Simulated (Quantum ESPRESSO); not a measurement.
# HfO2 (Fm-3m): a volume series of phonon spectra, part 2 of 8

Wanted: mode Grüneisen parameters of HfO2 and a free-energy fit over volumes.

Quantum ESPRESSO 7.5; DFT LDA, scalar-relativistic, plane waves, GBRV ultrasoft pseudopotentials.

So far. Step 2 (A first coarse run): The start is under -18 GPa at this level and looks like an insulator or semiconductor on this mesh.

### 3. Relaxation

Phonons are second derivatives about a minimum, so cell and atoms are relaxed first, inside the symmetry of the start.

Contents of relax.in:

```
&control
   calculation = 'vc-relax'
   prefix = 'x'
   outdir = './tmp'
   pseudo_dir = './pseudo'
   tprnfor = .true.
   tstress = .true.
   forc_conv_thr = 2.0d-05
   etot_conv_thr = 1.0d-07
   nstep = 40
/
&system
   ibrav = 0
   nat = 3
   ntyp = 2
   ecutwfc = 45.0
   ecutrho = 270.0
   occupations = 'fixed'
   nbnd = 14
/
&electrons
   conv_thr = 1.0d-11
   mixing_beta = 0.7
   electron_maxstep = 100
/
&ions
/
&cell
   press_conv_thr = 0.1
/
ATOMIC_SPECIES
 Hf    178.4900  Hf.upf
 O      15.9990  O.upf
CELL_PARAMETERS angstrom
     0.000000000    2.557500000    2.557500000
     2.557500000    0.000000000    2.557500000
     2.557500000    2.557500000    0.000000000
ATOMIC_POSITIONS crystal
 Hf     0.000000000   0.000000000   0.000000000
 O      0.250000000   0.250000000   0.250000000
 O      0.750000000   0.750000000   0.750000000
K_POINTS automatic
 8 8 8 0 0 0
```

Command:

```console
OMP_NUM_THREADS=1 mpirun -n 8 pw.x -nk 8 -in relax.in > relax.out
```

The program printed:

```text
[banner, memory and clock lines left out]
Program PWSCF v.7.5

     Message from routine setup:
     using ibrav=0 with symmetry is DISCOURAGED, use correct ibrav instead

     G-vector sticks info

     bravais-lattice index     =            0
     lattice parameter (alat)  =       6.8349  a.u.
     unit-cell volume          =     225.7738 (a.u.)^3
     number of atoms/cell      =            3
     number of atomic types    =            2
     number of electrons       =        24.00
     number of Kohn-Sham states=           14
     kinetic-energy cutoff     =      45.0000  Ry
     charge density cutoff     =     270.0000  Ry
     scf convergence threshold =      1.0E-11
     mixing beta               =       0.7000
     number of iterations used =            8  plain     mixing
     energy convergence thresh.=      1.0E-07
     force convergence thresh. =      2.0E-05
     press convergence thresh. =      1.0E-01
     Exchange-correlation= SLA  PZ   NOGX NOGC
                           (   1   1   0   0   0   0   0)
     nstep                     =           40

     celldm(1)=   6.834858  celldm(2)=   0.000000  celldm(3)=   0.000000
     celldm(4)=   0.000000  celldm(5)=   0.000000  celldm(6)=   0.000000

     crystal axes: (cart. coord. in units of alat)
               a(1) = (   0.000000   0.707107   0.707107 )
               a(2) = (   0.707107   0.000000   0.707107 )
               a(3) = (   0.707107   0.707107   0.000000 )

     reciprocal axes: (cart. coord. in units 2 pi/alat)
               b(1) = ( -0.707107  0.707107  0.707107 )
               b(2) = (  0.707107 -0.707107  0.707107 )
               b(3) = (  0.707107  0.707107 -0.707107 )

     PseudoPot. # 1 for Hf read from file:
     ./pseudo/Hf.upf
     Pseudo is Ultrasoft + core correction, Zval = 12.0
     Using radial grid of  921 points,  8 beta functions with:
                l(1) =   0
                l(2) =   0
                l(3) =   0
                l(4) =   1
                l(5) =   1
                l(6) =   2
                l(7) =   2
                l(8) =   3
     Q(r) pseudized with  6 coefficients,  rinner =    1.200   1.200   1.200
                                                       1.200   1.200   1.200
                                                       1.200

     PseudoPot. # 2 for O  read from file:
     ./pseudo/O.upf
     Pseudo is Ultrasoft + core correction, Zval =  6.0
     Using radial grid of  737 points,  5 beta functions with:
                l(1) =   0
                l(2) =   0
                l(3) =   1
                l(4) =   1
                l(5) =   2
     Q(r) pseudized with  8 coefficients,  rinner =    0.900   0.900   0.900
                                                       0.900   0.900

     atomic species   valence    mass     pseudopotential
     Hf               12.00   178.49000     Hf( 1.00)
     O                 6.00    15.99900     O ( 1.00)

     48 Sym. Ops., with inversion, found

   Cartesian axes

     site n.     atom                  positions (alat units)
         1        Hf     tau(   1) = (   0.0000000   0.0000000   0.0000000  )
         2        O      tau(   2) = (   0.3535534   0.3535534   0.3535534  )
         3        O      tau(   3) = (   1.0606602   1.0606602   1.0606602  )

     number of k points=    29
                       cart. coord. in units 2pi/alat
        k(    1) = (   0.0000000   0.0000000   0.0000000), wk =   0.0039062
        k(    2) = (   0.0883883   0.0883883  -0.0883883), wk =   0.0312500
        k(    3) = (   0.1767767   0.1767767  -0.1767767), wk =   0.0312500
        k(    4) = (   0.2651650   0.2651650  -0.2651650), wk =   0.0312500
        k(    5) = (  -0.3535534  -0.3535534   0.3535534), wk =   0.0156250
        k(    6) = (   0.1767767   0.0000000   0.0000000), wk =   0.0234375
        k(    7) = (   0.2651650   0.0883883  -0.0883883), wk =   0.0937500
        k(    8) = (   0.3535534   0.1767767  -0.1767767), wk =   0.0937500
        k(    9) = (  -0.2651650  -0.4419417   0.4419417), wk =   0.0937500
        k(   10) = (  -0.1767767  -0.3535534   0.3535534), wk =   0.0937500
        k(   11) = (  -0.0883883  -0.2651650   0.2651650), wk =   0.0937500
        k(   12) = (   0.0000000  -0.1767767   0.1767767), wk =   0.0468750
        k(   13) = (   0.3535534   0.0000000   0.0000000), wk =   0.0234375
        k(   14) = (   0.4419417   0.0883883  -0.0883883), wk =   0.0937500
        k(   15) = (  -0.1767767  -0.5303301   0.5303301), wk =   0.0937500
        k(   16) = (  -0.0883883  -0.4419417   0.4419417), wk =   0.0937500
[...]
Dense  grid:    16865 G-vectors     FFT dimensions: (  36,  36,  36)

     Smooth grid:     9257 G-vectors     FFT dimensions: (  30,  30,  30)

     Initial potential from superposition of free atoms

     starting charge      22.0000, renormalised to      24.0000

     negative rho (up, down):  1.186E-01 0.000E+00
     Starting wfcs are   21 randomized atomic wfcs

     per-process dynamical memory:    33.2 Mb

     Self-consistent Calculation

     iteration #  1     ecut=    45.00 Ry     beta= 0.70
     Davidson diagonalization with overlap
     ethr =  1.00E-02,  avg # of iterations =  2.0

     negative rho (up, down):  1.117E-01 0.000E+00

     total energy              =    -223.35005249 Ry
     estimated scf accuracy    <       1.04744488 Ry

     iteration #  2     ecut=    45.00 Ry     beta= 0.70
     Davidson diagonalization with overlap
     ethr =  4.36E-03,  avg # of iterations =  3.1

     negative rho (up, down):  1.140E-01 0.000E+00

     total energy              =    -223.49801237 Ry
     estimated scf accuracy    <       0.51954952 Ry

     iteration #  3     ecut=    45.00 Ry     beta= 0.70
     Davidson diagonalization with overlap
     ethr =  2.16E-03,  avg # of iterations =  2.7

     negative rho (up, down):  1.157E-01 0.000E+00

     total energy              =    -223.64383722 Ry
     estimated scf accuracy    <       0.03356600 Ry

     iteration #  4     ecut=    45.00 Ry     beta= 0.70
     Davidson diagonalization with overlap
     ethr =  1.40E-04,  avg # of iterations =  2.3

     negative rho (up, down):  1.167E-01 0.000E+00

     total energy              =    -223.64756393 Ry
     estimated scf accuracy    <       0.00272117 Ry

     iteration #  5     ecut=    45.00 Ry     beta= 0.70
     Davidson diagonalization with overlap
     ethr =  1.13E-05,  avg # of iterations =  3.7

     negative rho (up, down):  1.168E-01 0.000E+00

     total energy              =    -223.64857884 Ry
     estimated scf accuracy    <       0.00044387 Ry

[...]
O                 6.00    15.99900     O ( 1.00)

     48 Sym. Ops., with inversion, found

   Cartesian axes

     site n.     atom                  positions (alat units)
         1        Hf     tau(   1) = (  -0.0000000  -0.0000000   0.0000000  )
         2        O      tau(   2) = (   0.3448623   0.3448623   0.3448623  )
         3        O      tau(   3) = (   1.0345869   1.0345869   1.0345869  )

     number of k points=    29
                       cart. coord. in units 2pi/alat
[...]
k(   22) = (   0.3624635   0.1812318  -0.0000000), wk =   0.0937500
        k(   23) = (  -0.2718476  -0.4530794   0.6343111), wk =   0.1875000
        k(   24) = (  -0.1812318  -0.3624635   0.5436953), wk =   0.0937500
        k(   25) = (  -0.1812318  -0.5436953   0.7249270), wk =   0.0937500
        k(   26) = (  -0.0906159  -0.4530794   0.6343111), wk =   0.1875000
        k(   27) = (   0.0000000  -0.3624635   0.5436953), wk =   0.0937500
        k(   28) = (  -0.7249270   0.1812318   0.0000000), wk =   0.0468750
        k(   29) = (  -0.7249270   0.3624635   0.0000000), wk =   0.0234375

     Dense  grid:    15593 G-vectors     FFT dimensions: (  36,  36,  36)

     Smooth grid:     8609 G-vectors     FFT dimensions: (  30,  30,  30)

     Initial potential from superposition of free atoms

     starting charge      22.0000, renormalised to      24.0000

[...]
Starting wfcs are   21 randomized atomic wfcs

     per-process dynamical memory:    45.4 Mb

     Self-consistent Calculation

[...]
total energy              =    -223.65907384 Ry
[...]
iteration #  9     ecut=    45.00 Ry     beta= 0.70
     Davidson diagonalization with overlap
     ethr =  7.62E-09,  avg # of iterations =  3.7

[...]
total energy              =    -223.65907438 Ry
     estimated scf accuracy    <          6.6E-09 Ry

     iteration # 10     ecut=    45.00 Ry     beta= 0.70
     Davidson diagonalization with overlap
     ethr =  2.76E-11,  avg # of iterations =  3.7

[...]
total energy              =    -223.65907439 Ry
     estimated scf accuracy    <          8.8E-09 Ry

     iteration # 11     ecut=    45.00 Ry     beta= 0.70
     Davidson diagonalization with overlap
     ethr =  2.76E-11,  avg # of iterations =  2.0

     negative rho (up, down):  1.166E-01 0.000E+00

     total energy              =    -223.65907439 Ry
     estimated scf accuracy    <          1.2E-09 Ry

     iteration # 12     ecut=    45.00 Ry     beta= 0.70
     Davidson diagonalization with overlap
     ethr =  4.98E-12,  avg # of iterations =  3.4

     negative rho (up, down):  1.166E-01 0.000E+00

     total energy              =    -223.65907439 Ry
     estimated scf accuracy    <          2.3E-11 Ry

     iteration # 13     ecut=    45.00 Ry     beta= 0.70
     Davidson diagonalization with overlap
     ethr =  1.00E-13,  avg # of iterations =  3.5

     negative rho (up, down):  1.166E-01 0.000E+00

     total energy              =    -223.65907439 Ry
     estimated scf accuracy    <          1.8E-12 Ry

     iteration # 14     ecut=    45.00 Ry     beta= 0.70
     Davidson diagonalization with overlap
     ethr =  1.00E-13,  avg # of iterations =  1.7

     negative rho (up, down):  1.166E-01 0.000E+00

     total energy              =    -223.65907439 Ry
     estimated scf accuracy    <          2.3E-12 Ry

     iteration # 15     ecut=    45.00 Ry     beta= 0.70
     Davidson diagonalization with overlap
     ethr =  1.00E-13,  avg # of iterations =  1.0

     negative rho (up, down):  1.166E-01 0.000E+00

     total energy              =    -223.65907439 Ry
     estimated scf accuracy    <          2.8E-13 Ry

     iteration # 16     ecut=    45.00 Ry     beta= 0.70
     Davidson diagonalization with overlap
     ethr =  1.00E-13,  avg # of iterations =  1.0

     negative rho (up, down):  1.166E-01 0.000E+00

     End of self-consistent calculation

          k = 0.0000 0.0000 0.0000 (  1067 PWs)   bands (ev):

[...]
k = 0.1812 0.1812-0.1812 (  1074 PWs)   bands (ev):

[...]
k = 0.2718 0.2718-0.2718 (  1065 PWs)   bands (ev):

[...]
k = 0.1812 0.0000-0.0000 (  1054 PWs)   bands (ev):

[...]
k = 0.2718 0.0906-0.0906 (  1059 PWs)   bands (ev):

[...]
k = 0.3625 0.1812-0.1812 (  1061 PWs)   bands (ev):

[...]
k = 0.3625 0.0000-0.0000 (  1062 PWs)   bands (ev):

[...]
k = 0.4531 0.0906-0.0906 (  1058 PWs)   bands (ev):

[...]
k =-0.0000-0.3625 0.3625 (  1065 PWs)   bands (ev):

[...]
k = 0.5437-0.0000 0.0000 (  1058 PWs)   bands (ev):

[...]
k =-0.0906-0.6343 0.6343 (  1067 PWs)   bands (ev):

[...]
k =-0.0000-0.5437 0.5437 (  1069 PWs)   bands (ev):

[...]
k =-0.7249-0.0000 0.0000 (  1090 PWs)   bands (ev):

[...]
k = 0.3625 0.1812-0.0000 (  1063 PWs)   bands (ev):

   -47.8346 -16.7596 -16.5326 -16.4689  -4.5746  -3.3496   7.7570   8.2311
[...]
k =-0.2718-0.4531 0.6343 (  1069 PWs)   bands (ev):

   -47.8292 -16.8529 -16.6042 -16.4949  -4.1583  -3.4842   7.7424   8.3546
[...]
k =-0.1812-0.3625 0.5437 (  1072 PWs)   bands (ev):

   -47.8269 -16.8894 -16.6326 -16.5077  -4.0939  -3.4089   7.7385   8.1700
[...]
k =-0.1812-0.5437 0.7249 (  1067 PWs)   bands (ev):

   -47.8270 -16.8876 -16.6036 -16.5373  -3.7875  -3.7217   7.0192   8.3940
     9.0141  11.1330  11.7162  11.8245  17.3060  18.1103

          k =-0.0906-0.4531 0.6343 (  1073 PWs)   bands (ev):

   -47.8247 -16.8608 -16.7017 -16.5470  -3.7972  -3.5510   7.0299   8.1092
     9.5686  10.5575  11.5316  12.3499  17.4864  18.2251

          k = 0.0000-0.3625 0.5437 (  1075 PWs)   bands (ev):

   -47.8256 -16.8086 -16.7440 -16.5264  -3.8204  -3.5912   7.5170   7.8665
     9.7121  10.0558  11.6613  12.0959  17.4769  18.2169

          k =-0.7249 0.1812 0.0000 (  1070 PWs)   bands (ev):

   -47.8238 -16.9346 -16.6328 -16.5689  -3.8633  -3.4227   6.3624   8.6543
     9.5426  10.9278  11.3234  12.7798  17.1027  18.4466

          k =-0.7249 0.3625 0.0000 (  1084 PWs)   bands (ev):

   -47.8238 -16.7867 -16.7867 -16.5706  -3.6383  -3.6383   7.2845   7.5053
    10.2000  10.2000  11.4042  12.6619  17.7636  18.1396

     highest occupied, lowest unoccupied level (ev):    12.8874   16.6356

!    total energy              =    -223.65907439 Ry
     estimated scf accuracy    <          1.4E-14 Ry

     The total energy is the sum of the following terms:
     one-electron contribution =     -22.49571927 Ry
     hartree contribution      =      26.67639491 Ry
     xc contribution           =     -89.98424293 Ry
     ewald contribution        =    -137.85550709 Ry

     convergence has been achieved in  16 iterations

     negative rho (up, down):  1.166E-01 0.000E+00

     Forces acting on atoms (cartesian axes, Ry/au):

     atom    1 type  1   force =     0.00000000   -0.00000000    0.00000000
     atom    2 type  2   force =     0.00000000    0.00000000    0.00000000
     atom    3 type  2   force =     0.00000000    0.00000000    0.00000000

     Total force =     0.000000     Total SCF correction =     0.000000

     Computing stress (Cartesian axis) and pressure

     negative rho (up, down):  1.166E-01 0.000E+00
          total   stress  (Ry/bohr**3)                   (kbar)     P=       -0.05
  -0.00000031   0.00000000  -0.00000000           -0.05        0.00       -0.00
   0.00000000  -0.00000031   0.00000000            0.00       -0.05        0.00
  -0.00000000   0.00000000  -0.00000031           -0.00        0.00       -0.05

     XML data file, charge density, pseudopotentials, collected wavefunctions
```

The job ended after 15 s (8 MPI ranks of Arm Neoverse V1, shared host; 2 min of CPU time).

Step by step:

```csv
step,energy less that of the first step (eV),largest force (eV/Å),volume (Å³)
1,0.0000,0.0000,33.46
2,-0.1346,0.0000,30.41
3,-0.1469,0.0000,31.13
4,-0.1471,0.0000,31.05
5,-0.1471,0.0000,31.05
6,-0.1418,0.0000,31.05
```

```
conventional cell, symmetrised  before  after  change
                         a (Å)   5.115  4.989  -2.5 %
                         b (Å)   5.115  4.989  -2.5 %
                         c (Å)   5.115  4.989  -2.5 %
              volume (Å³/atom)   11.15  10.35  -7.2 %
```

The relaxed structure:

```cif
data_structure
_symmetry_space_group_name_H-M 'P 1'
_symmetry_Int_Tables_number 1
_cell_length_a 3.5279
_cell_length_b 3.5279
_cell_length_c 3.5279
_cell_angle_alpha 60.000
_cell_angle_beta 60.000
_cell_angle_gamma 60.000
_cell_volume 31.05
loop_
_atom_site_label
_atom_site_type_symbol
_atom_site_fract_x
_atom_site_fract_y
_atom_site_fract_z
_atom_site_occupancy
Hf1 Hf 0.00000 0.00000 0.00000 1
O2 O 0.25000 0.25000 0.25000 1
O3 O 0.75000 0.75000 0.75000 1
```

Numbers from this step:

* volume per atom: 10.35 Å³
* pressure: -0.005 GPa
* gap on the k-mesh: 3.748 eV

After the last step pw.x solved the final cell once more on a basis chosen for it, which moves the energy without moving the atoms.

[end of part 2 of 8]

[Logs are printed without paths, hosts, clocks, repeated set-up lines and the standing remarks that a program may print on its own settings, such as how far it seeks lower states.]

[Hosts, paths, dates, database ids (printed as entryN), source tags and the programs' standing remarks are cut or masked in the printed files.]

[A step with changed settings may run another functional than the one named; its input shows which.]

[Of the runs on displaced cells, only some may be shown.]
